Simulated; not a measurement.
## Simulated STM of Ag(110)-(1x3)-F, longbridge site

Wanted: filled- and empty-state images of Ag(110)-(1x3)-F, longbridge site.

Main program and level: unnamed code; plane-wave DFT, PBE-D3(BJ), built-in PAW, in the first sound run; inputs show where later runs differ.

## 1. Starting point

The cell holds 16 atoms: 15 Ag and 1 F. Cell: a = 12.270 Å, b = 2.892 Å, c = 23.284 Å, α = 90.0°, β = 90.0°, γ = 90.0°. Vacuum lies along c.

## 2. Relaxation

The structure is relaxed first, because levels and dipoles at a surface follow the positions of the outer atoms.

input.yaml reads:

```yaml
crystal:
  lattice:
    - [12.27, 0.0, 0.0]
    - [0.0, 2.8920667351, 0.0]
    - [0.0, 0.0, 23.2841334701]
  atoms:
    - { symbol: Ag, position: [0.0, 0.0, 0.3650554577] }
    - { symbol: Ag, position: [0.33333333, 0.0, 0.3650554577] }
    - { symbol: Ag, position: [0.66666667, 0.0, 0.3650554577] }
    - { symbol: Ag, position: [0.16666667, 0.5, 0.4271592662] }
    - { symbol: Ag, position: [0.5, 0.5, 0.4271592662] }
    - { symbol: Ag, position: [0.83333333, 0.5, 0.4271592662] }
    - { symbol: Ag, position: [0.0, 0.0, 0.4892630748] }
    - { symbol: Ag, position: [0.33333333, 0.0, 0.4892630748] }
    - { symbol: Ag, position: [0.66666667, 0.0, 0.4892630748] }
    - { symbol: Ag, position: [0.16666667, 0.5, 0.5513668833] }
    - { symbol: Ag, position: [0.5, 0.5, 0.5513668833] }
    - { symbol: Ag, position: [0.83333333, 0.5, 0.5513668833] }
    - { symbol: Ag, position: [0.0, 0.0, 0.6134706919] }
    - { symbol: Ag, position: [0.33333333, 0.0, 0.6134706919] }
    - { symbol: Ag, position: [0.66666667, 0.0, 0.6134706919] }
    - { symbol: F, position: [0.1666666667, 0.0, 0.6349445423] }
kpoints:
  mp_grid: { grid: [3, 10, 1] }
hamiltonian:
  xc: pbe
  dispersion: d3bj
scf:
  occupations: { method: fermi_dirac, width: 0.1 }
  convergence: { dr2_threshold: 1.0e-08 }
efield:
  axis: 3
  dipole_correction: true
  ramp_position: 0.97
  ramp_width: 0.06
relax:
  f_tol: 0.015
  max_steps: 90
  constraints: [{ sites: [0, 1, 2, 3, 4, 5] }]
output:
  write_potential: true
  write_density: true
  volumetric_format: npy
```

Started as:

```bash
> dft run input.yaml --threads 4 --pin off --max-ram 12288MiB --backend cpu --events-out ev --progress --plain --runs-dir out
```

Numbers of over 12 decimals in the logs are rounded to 6 here.

The log of the run:

```text
Engine: dft, aarch64-unknown-linux-gnu
Pseudopotentials: kind: paw
Pseudopotential: Ag, paw, valence charge 19, recommended cutoff 420 eV (normal), Ag.paw
Pseudopotential: F, paw, valence charge 7, recommended cutoff 420 eV (normal), F.paw
Functional definition: PBE
  parameter kappa = 0.804
  parameter beta = 0.066725
  exchange = pbe_x(kappa = kappa, mu = beta*pi^2/3)
  correlation = pbe_c(beta = beta)
Crystal: 16 atoms, lattice volume = 826.253 Å³
Basis set: ecut = 420 eV, 16097 PW (Γ), exchange–correlation on 180×40×320 points (8 copies of the dense FFT grid, shifted against one another)
Bands: 176, of which v1, the nominal top of the filled ones, is band 146 counted from 1 (145 counted from 0)
Symmetry: 4 space group operations
Space group: Pmm2 (ITA 25), of the structure as read, at distance tolerance 9.4e-5 Å
k-points: 12 of 30
Non-local potential: Ag, projectors of the file, l = 0: 3, l = 1: 2, l = 2: 2, l = 3: 1
Non-local potential: F, projectors of the file, l = 0: 2, l = 1: 2, l = 2: 1
PAW form: soft (Blöchl's): semilocal exchange-correlation on the pseudo side does not see the compensation charge
PAW one-centre angular grid: Ag, 590 points (default); XC on 64 Gauss nodes
PAW one-centre angular grid: F, 110 points (default); XC on 64 Gauss nodes
Initial density: superposition of atomic densities (neutral atoms: chi_scale 0, normalization atom), corrected by the library's trained network
Initial wavefunctions: pseudopotential atomic-orbital guess
Functional: x = pbe(κ = 0.804, μ = 0.219515), c = pbe(β = 0.066725)
SCF iter   1: F=—  HF=-114668.085529 eV  |F-HF|=—  |Δ(HF+E_count)|=         —  Δρ=1.22e-3  dr2=3.68e-2  ethr=1.77e-3  p=-0.041 e·Å  D=-8.95e-3 V/Å  ΔV_dip=0.21 eV  dr2_dipole=7.24e-4  V_vac-E_F(+/−)=4.30/4.09 eV  ⟨swp⟩=7.0  Hψ=8498  notcnv=0  defer=112
efield: sawtooth ramp at fractional position 0.9700 (set: `efield.ramp_position`, or a place that a band, a saddle search or an elastic batch's reference lends), width 0.0600; the density the first Hamiltonian is built on has a dipole p = -0.041 e·Å; the dipole correction subtracts the counter field D = -8.95e-3 V/Å, which shifts the + side's vacuum level by +0.21 eV against the − side's; the planar-averaged density in the ramp window peaks in size at 5.7e-6 e/Å³
preconditioner: auto → LDOS  [metal: Δε(μ)=0.052 eV  Ē_g=9.040 eV  σ=0.100 eV  W_gap=0.13  n_scr=142 (ndim 8)  ℏωp=16.9 eV  f_vac=0.627  D(μ)=4.83/eV (n_scr^D=22)  β→1.0]
SCF iter   2: F=—  HF=-114668.106604 eV  |F-HF|=—  |Δ(HF+E_count)|=   2.11e-2  Δρ=1.29e-3  dr2=2.07e-2  ethr=1.26e-5  p=-0.053 e·Å  D=-1.15e-2 V/Å  ΔV_dip=0.27 eV  dr2_dipole=8.45e-5  V_vac-E_F(+/−)=4.45/4.18 eV  ⟨swp⟩=2.6  Hψ=4691  notcnv=0  defer=168
SCF iter   3: F=—  HF=-114668.101978 eV  |F-HF|=—  |Δ(HF+E_count)|=   4.63e-3  Δρ=3.19e-4  dr2=8.84e-4  ethr=7.10e-6  p=-0.047 e·Å  D=-1.03e-2 V/Å  ΔV_dip=0.24 eV  dr2_dipole=3.27e-6  V_vac-E_F(+/−)=4.41/4.17 eV  ⟨swp⟩=2.1  Hψ=3552  notcnv=0  defer=168
SCF iter   4: F=—  HF=-114668.101883 eV  |F-HF|=—  |Δ(HF+E_count)|=   9.51e-5  Δρ=7.15e-5  dr2=5.74e-5  ethr=3.03e-7  p=-0.047 e·Å  D=-1.03e-2 V/Å  ΔV_dip=0.24 eV  dr2_dipole=6.38e-8  V_vac-E_F(+/−)=4.42/4.18 eV  ⟨swp⟩=2.7  Hψ=3608  notcnv=0  defer=168
SCF iter   5: F=—  HF=-114668.101841 eV  |F-HF|=—  |Δ(HF+E_count)|=   4.20e-5  Δρ=3.04e-5  dr2=7.78e-6  ethr=1.97e-8  p=-0.047 e·Å  D=-1.03e-2 V/Å  ΔV_dip=0.24 eV  dr2_dipole=1.11e-7  V_vac-E_F(+/−)=4.42/4.18 eV  ⟨swp⟩=2.2  Hψ=3323  notcnv=0  defer=168
SCF iter   6: F=—  HF=-114668.101951 eV  |F-HF|=—  |Δ(HF+E_count)|=   1.11e-4  Δρ=7.19e-6  dr2=5.64e-7  ethr=2.66e-9  p=-0.047 e·Å  D=-1.02e-2 V/Å  ΔV_dip=0.24 eV  dr2_dipole=2.71e-8  V_vac-E_F(+/−)=4.42/4.18 eV  ⟨swp⟩=2.1  Hψ=3399  notcnv=0  defer=167
SCF iter   7: F=—  HF=-114668.101952 eV  |F-HF|=—  |Δ(HF+E_count)|=   5.90e-7  Δρ=3.02e-6  dr2=1.14e-7  ethr=1.93e-10  p=-0.047 e·Å  D=-1.02e-2 V/Å  ΔV_dip=0.24 eV  dr2_dipole=1.16e-8  V_vac-E_F(+/−)=4.42/4.18 eV  ⟨swp⟩=2.5  Hψ=3248  notcnv=0  defer=167
SCF iter   8: F=—  HF=-114668.101952 eV  |F-HF|=—  |Δ(HF+E_count)|=   1.27e-7  Δρ=1.00e-6  dr2=1.12e-8  ethr=3.91e-11  p=-0.047 e·Å  D=-1.02e-2 V/Å  ΔV_dip=0.24 eV  dr2_dipole=6.26e-10  V_vac-E_F(+/−)=4.42/4.18 eV  ⟨swp⟩=2.0  Hψ=2977  notcnv=0  defer=167
SCF iter   9: F=-114668.101952 eV  HF=-114668.101952 eV  |F-HF|=9.92e-9  |Δ(HF+E_count)|=   1.11e-8  Δρ=3.68e-7  dr2=1.11e-9  ethr=3.42e-12  p=-0.047 e·Å  D=-1.02e-2 V/Å  ΔV_dip=0.24 eV  dr2_dipole=1.59e-11  V_vac-E_F(+/−)=4.42/4.18 eV  ⟨swp⟩=8.2  Hψ=12164  notcnv=0
SCF 1 converged in 9 iterations: F = -114668.101952 eV  dr2 = 1.11e-9
  greatest PAW one-centre occupation: 1.000 electrons in one spin orbital (limit 2), on the Ag atom at site 11 (counted from 0), in its partial waves of l = 0
relax step   1: F+E_penalty+E_count = -114668.10195221 eV  Δ(F+E_penalty+E_count) = +0.000e0 eV  max|allowed force component| = 1.726e0 eV/Å  Δτ_max = 0.0000 Å  (9 SCF iters, accepted)
Initial density: handed on by an earlier stage of this run
Initial wavefunctions: those handed on with the density
iter 1 solved again at ethr=6.09e-5 eV; its pass at ethr=3.10e-3 eV (dr2=1.78e-1 eV) is discarded
SCF iter   1: F=—  HF=-114668.458777 eV  |F-HF|=—  |Δ(HF+E_count)|=         —  Δρ=2.70e-3  dr2=1.72e-1  ethr=6.09e-5  p=-0.047 e·Å  D=-1.02e-2 V/Å  ΔV_dip=0.24 eV  dr2_dipole=2.64e-2  V_vac-E_F(+/−)=4.44/4.20 eV  ⟨swp⟩=2.0  Hψ=7773  notcnv=0  defer=176
efield: sawtooth ramp at fractional position 0.9700 (set: `efield.ramp_position`, or a place that a band, a saddle search or an elastic batch's reference lends), width 0.0600; the density the first Hamiltonian is built on has a dipole p = -0.047 e·Å; the dipole correction subtracts the counter field D = -1.02e-2 V/Å, which shifts the + side's vacuum level by +0.24 eV against the − side's; the planar-averaged density in the ramp window peaks in size at 1.9e-7 e/Å³
preconditioner: auto → LDOS  [metal: Δε(μ)=0.047 eV  Ē_g=9.041 eV  σ=0.100 eV  W_gap=0.12  n_scr=142 (ndim 8)  ℏωp=16.9 eV  f_vac=0.626  D(μ)=4.71/eV (n_scr^D=20)  β→1.0]
SCF iter   2: F=—  HF=-114668.435369 eV  |F-HF|=—  |Δ(HF+E_count)|=   2.34e-2  Δρ=2.01e-3  dr2=5.25e-2  ethr=5.88e-5  p=-0.111 e·Å  D=-2.42e-2 V/Å  ΔV_dip=0.56 eV  dr2_dipole=5.10e-4  V_vac-E_F(+/−)=4.74/4.17 eV  ⟨swp⟩=2.1  Hψ=3355  notcnv=0  defer=176
SCF iter   3: F=—  HF=-114668.423188 eV  |F-HF|=—  |Δ(HF+E_count)|=   1.22e-2  Δρ=7.68e-4  dr2=5.25e-3  ethr=1.80e-5  p=-0.090 e·Å  D=-1.98e-2 V/Å  ΔV_dip=0.46 eV  dr2_dipole=7.70e-5  V_vac-E_F(+/−)=4.64/4.18 eV  ⟨swp⟩=2.0  Hψ=4150  notcnv=0  defer=181
[...]
SCF iter   8: F=-114668.471637 eV  HF=-114668.471637 eV  |F-HF|=3.28e-8  |Δ(HF+E_count)|=   8.73e-8  Δρ=6.09e-7  dr2=3.73e-9  ethr=3.42e-12  p=-0.116 e·Å  D=-2.53e-2 V/Å  ΔV_dip=0.59 eV  dr2_dipole=5.39e-11  V_vac-E_F(+/−)=4.77/4.18 eV  ⟨swp⟩=8.6  Hψ=12371  notcnv=0
SCF 3 converged in 8 iterations: F = -114668.471637 eV  dr2 = 3.73e-9
relax step   3: F+E_penalty+E_count = -114668.47163668 eV  Δ(F+E_penalty+E_count) = -4.975e-2 eV  max|allowed force component| = 8.815e-2 eV/Å  Δτ_max = 0.1082 Å  (8 SCF iters, accepted)
[...]
relax step   4: F+E_penalty+E_count = -114668.47705067 eV  Δ(F+E_penalty+E_count) = -5.414e-3 eV  max|allowed force component| = 2.443e-2 eV/Å  Δτ_max = 0.0623 Å  (8 SCF iters, accepted)
SCF iter   1: F=—  HF=-114668.477407 eV  |F-HF|=—  |Δ(HF+E_count)|=         —  Δρ=1.68e-4  dr2=3.23e-4  ethr=1.23e-6  p=-0.130 e·Å  D=-2.85e-2 V/Å  ΔV_dip=0.66 eV  dr2_dipole=3.21e-5  V_vac-E_F(+/−)=4.85/4.18 eV  ⟨swp⟩=3.2  Hψ=3878  notcnv=0  defer=177
efield: sawtooth ramp at fractional position 0.9700 (set: `efield.ramp_position`, or a place that a band, a saddle search or an elastic batch's reference lends), width 0.0600; the density the first Hamiltonian is built on has a dipole p = -0.130 e·Å; the dipole correction subtracts the counter field D = -2.85e-2 V/Å, which shifts the + side's vacuum level by +0.66 eV against the − side's; the planar-averaged density in the ramp window peaks in size at 4.0e-7 e/Å³
preconditioner: auto → LDOS  [metal: Δε(μ)=0.062 eV  Ē_g=9.071 eV  σ=0.100 eV  W_gap=0.15  n_scr=142 (ndim 8)  ℏωp=16.9 eV  f_vac=0.626  D(μ)=4.79/eV (n_scr^D=22)  β→1.0]
SCF iter   2: F=—  HF=-114668.477363 eV  |F-HF|=—  |Δ(HF+E_count)|=   4.43e-5  Δρ=1.43e-4  dr2=1.82e-4  ethr=1.11e-7  p=-0.128 e·Å  D=-2.80e-2 V/Å  ΔV_dip=0.65 eV  dr2_dipole=4.58e-6  V_vac-E_F(+/−)=4.84/4.18 eV  ⟨swp⟩=2.9  Hψ=4137  notcnv=0  defer=177
SCF iter   3: F=—  HF=-114668.477315 eV  |F-HF|=—  |Δ(HF+E_count)|=   4.73e-5  Δρ=4.29e-5  dr2=1.39e-5  ethr=6.22e-8  p=-0.129 e·Å  D=-2.82e-2 V/Å  ΔV_dip=0.66 eV  dr2_dipole=1.03e-7  V_vac-E_F(+/−)=4.84/4.18 eV  ⟨swp⟩=2.0  Hψ=3527  notcnv=0  defer=177
SCF iter   4: F=—  HF=-114668.477414 eV  |F-HF|=—  |Δ(HF+E_count)|=   9.80e-5  Δρ=1.09e-5  dr2=7.74e-7  ethr=4.75e-9  p=-0.129 e·Å  D=-2.82e-2 V/Å  ΔV_dip=0.66 eV  dr2_dipole=9.56e-9  V_vac-E_F(+/−)=4.84/4.18 eV  ⟨swp⟩=2.8  Hψ=4080  notcnv=0  defer=177
SCF iter   5: F=—  HF=-114668.477414 eV  |F-HF|=—  |Δ(HF+E_count)|=   3.12e-7  Δρ=2.18e-6  dr2=3.43e-8  ethr=2.65e-10  p=-0.129 e·Å  D=-2.81e-2 V/Å  ΔV_dip=0.66 eV  dr2_dipole=1.24e-12  V_vac-E_F(+/−)=4.84/4.18 eV  ⟨swp⟩=2.3  Hψ=3656  notcnv=0  defer=177
SCF iter   6: F=-114668.477414 eV  HF=-114668.477414 eV  |F-HF|=1.93e-8  |Δ(HF+E_count)|=   1.03e-7  Δρ=7.58e-7  dr2=6.97e-9  ethr=3.42e-12  p=-0.129 e·Å  D=-2.81e-2 V/Å  ΔV_dip=0.66 eV  dr2_dipole=1.80e-11  V_vac-E_F(+/−)=4.84/4.18 eV  ⟨swp⟩=8.9  Hψ=12626  notcnv=0
SCF 5 converged in 6 iterations: F = -114668.477414 eV  dr2 = 6.97e-9
relax step   5: F+E_penalty+E_count = -114668.47741394 eV  Δ(F+E_penalty+E_count) = -3.633e-4 eV  max|allowed force component| = 6.404e-3 eV/Å  Δτ_max = 0.0081 Å  (6 SCF iters, accepted)
NSCF: frozen V_eff on 12 k-points
the search or the solves at the SCF's close seem to have found levels that the self-consistency loop had missed (the run counts 1). By its estimate they hold under 1e-12 electrons; where the run keeps them, the occupations were computed again with them
WARN: The output density's exchange-correlation potential varies sharply where the density is thin. Do not read a vacuum level from v_tot or v_xc, or from such a field of the output density. On a cell that repeats whose density bears no net charge and no dipole along the vacuum's axis use v_es (v_loc + v_h of the components); under efield.dipole_correction with no amplitude use v_es + v_field, which holds any externa [...]
SCF converged after 6 iterations
Free energy (F): -114668.477414 eV
Harris-Foulkes:  -114668.477414 eV  (|F-HF|=1.93e-8)
Internal energy: -114668.325517 eV  (E = F + TS)
E sigma→0 (E₀):  -114668.401466 eV
Entropy (-TS):   -0.151897 eV (-9.494 meV/atom)
Fermi energy:    2.351663 eV
Dipole field:    D = -0.028142 V/Å  (p = -0.128500 e·Å, saw-weighted, corrected)
Work function:   Φ+ = 4.8393 eV   Φ− = 4.1840 eV
Levels:          The Fermi level and band energies are counted from a zero that moves with the ramp; work functions are not
--- Per-component energies (eV) ---
  E_band       = -7767.758216
  E_kinetic    = 8114.948211
  E_local      = -430699.640348  (includes V_loc(G=0)·N_el)
  E_nonlocal   = 1280.598707
  E_hartree    = 211701.715262
  E_xc         = -2845.140785
  E_vxc        = -3614.707892  (∫ρ·V_xc dr)
  E_paw        = -58737.815407  (= ΣΔE_a)
  E_vpaw       = -6251.087340  (= ΣTr[D̂ρ^β])
  E_aug_tail   = 0.006907  (compensation charges beyond the density's cutoff)
  E_efield     = 0.001808  (sawtooth field / dipole correction)
  E_vefield    = -1.306919  (∫n·V_field dr)
  E_ewald      = 156523.127857
  E_disp       = -6.127728  (pairwise vdW)
  E_smearing   = -0.151897  (= −TS)
  E_closure    = -0.000000  (closes the sum)
  Σ components = -114668.477414   (vs F -114668.477414, Δ=0.00e0)
--- Forces (eV/Å), atoms counted from 1 ---
  atom   1  Ag    -0.00540483     0.00000000     0.22180156
  atom   2  Ag     0.00540483     0.00000000     0.22180156
  atom   3  Ag     0.00000000     0.00000000     0.19549851
  atom   4  Ag     0.00000000     0.00000000    -0.17201340
  atom   5  Ag    -0.00343712     0.00000000    -0.23512105
  atom   6  Ag     0.00343712     0.00000000    -0.23512105
  atom   7  Ag    -0.00078181     0.00000000     0.00050982
  atom   8  Ag     0.00078181     0.00000000     0.00050982
  atom   9  Ag     0.00000000     0.00000000     0.00108777
  atom  10  Ag     0.00000000     0.00000000    -0.00640351
  atom  11  Ag     0.00115641     0.00000000     0.00146929
  atom  12  Ag    -0.00115641     0.00000000     0.00146929
  atom  13  Ag     0.00006509     0.00000000     0.00054377
  atom  14  Ag    -0.00006509     0.00000000     0.00054377
  atom  15  Ag     0.00000000     0.00000000    -0.00127823
  atom  16  F      0.00000000     0.00000000     0.00468069
  max |Σ_I F_I| component: 2.14e-5 eV/Å
--- Band table (eV; the first three rows and the last of 12) ---
  k-point 0: bands = [... 142 lower, -0.2595, 0.2707, 0.2727, 0.9799, 1.0342, 1.3765, 1.7425, 2.2737, ... 26 higher]
  k-point 1: bands = [... 142 lower, 0.0606, 0.1268, 0.4822, 1.1807, 1.4033, 1.7066, 2.0724, 2.5555, ... 26 higher]
  k-point 2: bands = [... 142 lower, 0.0436, 0.6896, 0.9562, 1.7165, 2.1967, 2.4557, 2.8294, 3.2347, ... 26 higher]
  k-point 11: bands = [... 142 lower, 2.5397, 2.9225, 3.1521, 3.4249, 3.6501, 4.0243, 4.0834, 4.7304, ... 26 higher]
--- Relaxed structure (5 steps of the walk, 5 accepted, 0 SCFs on fresh bases) ---
  F+E_penalty+E_count = -114668.47741394 eV   max|allowed force component| = 6.404e-3 eV/Å
  atoms:
    - { symbol: Ag, position: [1.666666665789407e-9, 0.0, 0.3650554577] }
    - { symbol: Ag, position: [0.333333, 0.0, 0.3650554577] }
    - { symbol: Ag, position: [0.666667, 0.0, 0.3650554577] }
    - { symbol: Ag, position: [0.166667, 0.5, 0.4271592662] }
    - { symbol: Ag, position: [0.500000, 0.5, 0.4271592662] }
    - { symbol: Ag, position: [0.833333, 0.5, 0.4271592662] }
    - { symbol: Ag, position: [-0.00102162, 0.0, 0.490087] }
    - { symbol: Ag, position: [0.334355, 0.0, 0.490087] }
    - { symbol: Ag, position: [0.666667, 0.0, 0.488787] }
    - { symbol: Ag, position: [0.166667, 0.5, 0.550659] }
    - { symbol: Ag, position: [0.501428, 0.5, 0.553158] }
    - { symbol: Ag, position: [0.831905, 0.5, 0.553158] }
    - { symbol: Ag, position: [-0.007927, 0.0, 0.613112] }
    - { symbol: Ag, position: [0.341260, 0.0, 0.613112] }
    - { symbol: Ag, position: [0.666667, 0.0, 0.612237] }
    - { symbol: F, position: [0.166667, 0.0, 0.645736] }
```

The job ended after 4.9 min (4 threads of Arm Neoverse V1, shared host; peak memory 3.2 GiB).

The steps of the relaxation:

| step | energy less that of the first step (eV) | largest force component (eV/Å) |
| --- | --- | --- |
| 1 | 0.0000 | 1.7264 |
| 2 | -0.3199 | 0.4039 |
| 3 | -0.3697 | 0.0882 |
| 4 | -0.3751 | 0.0244 |
| 5 | -0.3755 | 0.0064 |

The run keeps the 4 symmetry operations that it works with, so distortions that break them were not tested.

The atoms that moved most (Å):

| atom | dx | dy | dz | length |
| --- | --- | --- | --- | --- |
| F16 | 0.000 | 0.000 | 0.251 | 0.251 |
| Ag14 | 0.097 | 0.000 | -0.008 | 0.098 |
| Ag13 | -0.097 | 0.000 | -0.008 | 0.098 |
| Ag11 | 0.018 | 0.000 | 0.042 | 0.045 |
| Ag12 | -0.018 | 0.000 | 0.042 | 0.045 |
| Ag15 | 0.000 | 0.000 | -0.029 | 0.029 |
| Ag8 | 0.013 | 0.000 | 0.019 | 0.023 |
| Ag7 | -0.013 | 0.000 | 0.019 | 0.023 |

This step gave:

```yaml
energy_at_zero_smearing: -114668.4015 eV
work_function_upper_face: 4.839 eV
work_function_lower_face: 4.184 eV
dipole_along_the_normal: -0.1285 e·Å
step_between_the_vacuum_levels: 0.6552 eV
```

The relaxation took 5 steps and lowered the energy by 0.38 eV; the largest force on the free atoms ends at 0.0064 eV/Å.

The work function of the upper face is 4.84 eV.

(Part 1 of 3 ends here.)

[Logs are printed without paths, hosts, clocks, repeated set-up lines and the standing remarks that a program may print on its own settings, such as how far it seeks lower states.]

[Hosts, paths, dates, database ids (printed as entryN), source tags and the programs' standing remarks are cut or masked in the printed files.]
